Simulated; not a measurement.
# 1T-PbCl2 6 layers, AA: dipole of the cell against applied field, fitted and tested on a withheld row

System: 1T-PbCl2 6 layers, AA, 12 Cl and 6 Pb in the cell. Cell as run: a = 4.351, b = 4.351, c = 49.450 Å, angles 90.0, 90.0, 120.0°, 18 atoms. From the study “6-layer 1T-PbCl2 (AA) in a perpendicular field”.

Method: plane-wave DFT, PBE-D3(BJ), built-in PAW; response to a field along the normal, atoms held. The program's warnings: xc potential rough in thin density. Semilocal functionals give gaps that are too small, and excitons are not included. Spin-orbit coupling is left out, which matters for the bands of elements this heavy.

Computed values, one withheld:

```csv
applied field (V/Å),dipole of the cell (e·Å)
-0.1,-0.2130
0,0.0000
0.1,?
0.2,0.4260
0.3,0.6393
```

**Question.** What dipole of the cell should the row at applied field = 0.1 V/Å hold? Fit a suitable law to the other rows.

**Law.** In a weak field the induced dipole is proportional to the field, so the points should lie on a straight line whose intercept is the permanent dipole. In symbols, p = c0 + c1 F, with dipole of the cell in e·Å.

**Fit.** Least squares on 4 rows: the means are 0.1 for F and 0.213075 for the value; the sums about the means are Sxx = 0.1 and Sxy = 0.21306. So c1 = Sxy/Sxx = 2.1306 and c0 = 0.213075 − c1 × 0.1 = 1.5000e-5.

```csv
applied field (V/Å),computed,fit,computed − fit
-0.1,-0.2130,-0.21305,0.00005
0,0.0000,0.00002,-0.00002
0.2,0.4260,0.42613,-0.00013
0.3,0.6393,0.63919,0.00011
```

The slope, 2.13 e Å²/V, is the response of the cell; times 14.40 eV Å it is a polarisability volume α of 30.7 Å³. Over the cell's area of 16.4 Å², 4πα/A = 23.5 Å, which in a slab model is d (1 − 1/ε).

**Prediction.** At applied field = 0.1 V/Å the law predicts 0.21307 e·Å. The computed value is 0.2130 e·Å, within one unit of its last digit of the prediction. The row lies between fitted rows, so this is an interpolation. The miss is of the size of the rounding of the printed values.

Wall times in the study that this comes from, which may hold more runs than are used here (PBE-D3(BJ), PbCl2, 18 atoms, k-mesh 18×18×1, cutoff 420 eV), all on 4 threads of Arm Neoverse V1, shared host:

| run | runs | wall time |
| --- | --- | --- |
| SCF, bands and DOS | 1 | 4.2 min |
| SCF and bands | 4 | 4.6 to 5.1 min each |

[Logs are printed without paths, hosts, clocks, repeated set-up lines and the standing remarks that a program may print on its own settings, such as how far it seeks lower states.]

[Hosts, paths, dates, database ids (printed as entryN), source tags and the programs' standing remarks are cut or masked in the printed files.]

[Maps of the electrostatic potential energy from the program leave out the sawtooth potential of an applied field or a dipole correction, so their vacuum need not be flat; planar profiles and work functions include it.]
